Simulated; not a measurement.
# Pt(111) / 6.0 Å vacuum / Rh(111) under bias, part 2 of 2

How does Pt(111) / 6.0 Å vacuum / Rh(111) conduct as the bias rises, and where does the voltage fall?

unnamed code; plane-wave DFT, PBEsol, PAW files; density and current solved under bias between two reservoirs (Landauer), atoms on ideal sites; PAW set soft_1.

So far: Starting point; Under bias.

### 2. Under bias (continued)

Valence density in the ca plane at fractional y = 0.667, with atoms of Pt and Rh within 0.2 Å of it. It is the smooth field of the valence electrons, not physical close to the nuclei.

Values in units of 1e0 e/Å³, 5 rows by 16 columns, each cell a mean:
```
1.6 0.6 1.3 1.0 0.3 0.4 0.1 0.0 0.0 0.0 0.7 1.2 0.3 0.3 0.6 1.3
1.0 0.4 0.8 0.6 0.7 1.2 0.1 0.0 0.0 0.0 0.4 0.7 0.6 1.1 0.5 0.9
0.4 0.2 0.3 0.3 3.4 5.9 0.3 0.0 0.0 0.0 0.2 0.3 2.7 6.7 0.5 0.3
0.3 0.2 0.3 0.3 4.2 7.2 0.3 0.0 0.0 0.0 0.2 0.3 3.5 8.5 0.5 0.3
0.7 0.3 0.6 0.5 1.3 2.2 0.1 0.0 0.0 0.0 0.3 0.6 1.0 2.2 0.4 0.6
```
Columns run along c (16.0 Å, from fractional 0.38 to 0.62 of the cell), rows up along a (2.8 Å). Atoms in or near the plane, at fractional coordinates: Pt at (0.45, 0.33), Rh at (0.58, 0.33).

ELF in the ca plane at fractional y = 0.667, with atoms of Pt and Rh within 0.2 Å of it. It is the smooth field of the valence electrons, not physical close to the nuclei.

Values, 5 rows by 16 columns, each cell a mean:
```
0.42 0.29 0.36 0.34 0.24 0.29 0.17 0.03 0.01 0.10 0.27 0.34 0.23 0.24 0.27 0.36
0.35 0.26 0.31 0.28 0.30 0.36 0.20 0.03 0.01 0.11 0.24 0.27 0.26 0.32 0.25 0.29
0.25 0.18 0.23 0.24 0.46 0.54 0.24 0.04 0.01 0.13 0.25 0.25 0.42 0.61 0.26 0.22
0.25 0.16 0.21 0.24 0.47 0.56 0.25 0.04 0.01 0.13 0.25 0.26 0.45 0.66 0.27 0.23
0.30 0.24 0.29 0.26 0.35 0.43 0.21 0.04 0.01 0.12 0.24 0.25 0.30 0.41 0.24 0.24
```
Columns run along c (16.0 Å, from fractional 0.38 to 0.62 of the cell), rows up along a (2.8 Å). Atoms in or near the plane, at fractional coordinates: Pt at (0.45, 0.33), Rh at (0.58, 0.33).

The biased cycles converged, and the potential of a lead differs from one period to the next by at most 34 meV, within some hundredths of an eV as wanted.

By hand: at 1.6 V the transmission averages 0.00846 per spin between −V/2 and V/2, so I ≈ G0 T V = 7.748×10⁻⁵ S × 0.00846 × 1.6 V = 1.0e-6 A, against 1.1e-6 A from the program's sum.

### 3. Differences of the sweep

This step: plane-wave DFT, PBEsol, PAW files; density and current solved under bias between two reservoirs (Landauer), differences of the sweep; PAW set soft_1.

Table of dI/dV by differences by bias:

```tsv
bias (V)	dI/dV by differences (G0 a cell)
-1.200	0.00643
-0.400	0.00698
0.400	0.00844
1.200	0.00858
```

Rectification, by row:

```tsv
|V| (V)	I(+V) / |I(-V)|
0.8	1.209
1.6	1.269
```

### 4. The same junction, with changed settings

A repeat with other settings, which the program refuses.

This step: plane-wave DFT, PBEsol, PAW files; density and current solved under bias between two reservoirs (Landauer), atoms on ideal sites; changed: hamiltonian.hubbard = {"sites": [{"species": "Rh", "l": "d", "u_eff": 5.0}], "double_counting": "fll"}.

File input.yaml:

```yaml
crystal:
  lattice:
    - [2.7731313745, 0.0, 0.0]
    - [-1.3865656872, 2.4016022183, 0.0]
    - [0.0, 0.0, 65.3555180283]
  atoms:
    - { symbol: Pt, position: [0.0, 0.0, 0.1071064879] }
    - { symbol: Pt, position: [0.3333333333, 0.6666666667, 0.1417516465] }
    - { symbol: Pt, position: [0.6666666667, 0.3333333333, 0.176396805] }
    - { symbol: Pt, position: [0.0, 0.0, 0.2110419636] }
    - { symbol: Pt, position: [0.3333333333, 0.6666666667, 0.2456871222] }
    - { symbol: Pt, position: [0.6666666667, 0.3333333333, 0.2803322808] }
    - { symbol: Pt, position: [0.0, 0.0, 0.3149774393] }
    - { symbol: Pt, position: [0.3333333333, 0.6666666667, 0.3496225979] }
    - { symbol: Pt, position: [0.6666666667, 0.3333333333, 0.3842677565] }
    - { symbol: Pt, position: [0.0, 0.0, 0.418912915] }
    - { symbol: Pt, position: [0.3333333333, 0.6666666667, 0.4535580736] }
    - { symbol: Rh, position: [0.0, 0.0, 0.5453636347] }
    - { symbol: Rh, position: [0.3333333333, 0.6666666667, 0.5769572599] }
    - { symbol: Rh, position: [0.6666666667, 0.3333333333, 0.6085508851] }
    - { symbol: Rh, position: [0.0, 0.0, 0.6401445103] }
    - { symbol: Rh, position: [0.3333333333, 0.6666666667, 0.6717381356] }
    - { symbol: Rh, position: [0.6666666667, 0.3333333333, 0.7033317608] }
    - { symbol: Rh, position: [0.0, 0.0, 0.734925386] }
    - { symbol: Rh, position: [0.3333333333, 0.6666666667, 0.7665190112] }
    - { symbol: Rh, position: [0.6666666667, 0.3333333333, 0.7981126364] }
    - { symbol: Rh, position: [0.0, 0.0, 0.8297062617] }
    - { symbol: Rh, position: [0.3333333333, 0.6666666667, 0.8612998869] }
    - { symbol: Rh, position: [0.6666666667, 0.3333333333, 0.8928935121] }
kpoints:
  mp_grid: { grid: [8, 8, 1] }
hamiltonian:
  xc: pbesol
  hubbard: { sites: [{ species: Rh, l: d, u_eff: 5.0 }], double_counting: fll }
  pseudopotentials: { kind: paw, paw: { folder: soft_1 }, xc_functional: pbe }
scf:
  occupations: { method: fermi_dirac, width: 0.1 }
  max_iter: 80
output:
  current_voltage:
    leads: [[4, 5], [16, 17]]
    bias: [0.8, -0.8, 1.6, -1.6]
    kmesh: [18, 18]
    de: 0.036
    electrode_ends: [10, 11]
  write_potential: true
  write_density: true
  volumetric_format: npy
```

The run is started by

```bash
> dft run input.yaml --threads 4 --pin off --max-ram 15360MiB --backend cpu --events-out ev --progress --plain --runs-dir out
```

Numbers of over 12 decimals in the logs are rounded to 6 here.

Output:

```text
Error: output.current_voltage with hamiltonian.hubbard — under bias the Hubbard occupations are kept to the symmetry of the cell at no bias, whose operations and time reversal a current can break; remove hamiltonian.hubbard, or drop output.current_voltage
```

Run time: 0.03 s. Hardware: 4 threads of Arm Neoverse V1, shared host; peak memory 0.032 GiB.

The input was rejected at the start.

The program's message: “Error: output.current_voltage with hamiltonian.hubbard — under bias the Hubbard occupations are kept to the symmetry of the cell at no bias, whose operations and time reversal a current can break; rem …”

### 5. Summary of results

```json
{
  "conductance at 0 V": "7.1e12 S/m²",
  "current density at -1.6 V": "-1.25e13 A/m²",
  "current density at -0.8 V": "-6.50e12 A/m²",
  "current density at 0.8 V": "7.85e12 A/m²",
  "current density at 1.6 V": "1.58e13 A/m²",
  "voltage drop at 1.6 V": "1.59 V"
}
```

The junction passes 1.6e13 A/m² at 1.6 V and has a conductance of 7.1e12 S/m² at 0 V. With 0.0061 G0 per surface cell the junction is in the tunnelling regime. 99.6 % of the bias falls between the cuts in the two leads at 1.6 V, the rest at the reservoirs. From 0.8 to 1.6 V in size, I/V changes by a factor of 1.0 on the positive branch (near linear) and 0.96 on the negative one (near linear). The conductance at 0 V is 0.72 times I/V at 0.8 V: the window of that bias is wider than the energies solved at 0 V, so the cause isn't traced. On every other k-point the current differs by up to 33 % (at 0.8 V), so the mesh isn't converged. Spin-orbit coupling is left out, which matters for Pt. Rh(111) is stretched by 3.1 % in plane to fit Pt(111), at its own atomic volume.

[Logs are printed without paths, hosts, clocks, repeated set-up lines and the standing remarks that a program may print on its own settings, such as how far it seeks lower states.]

[Hosts, paths, dates, database ids (printed as entryN), source tags and the programs' standing remarks are cut or masked in the printed files.]
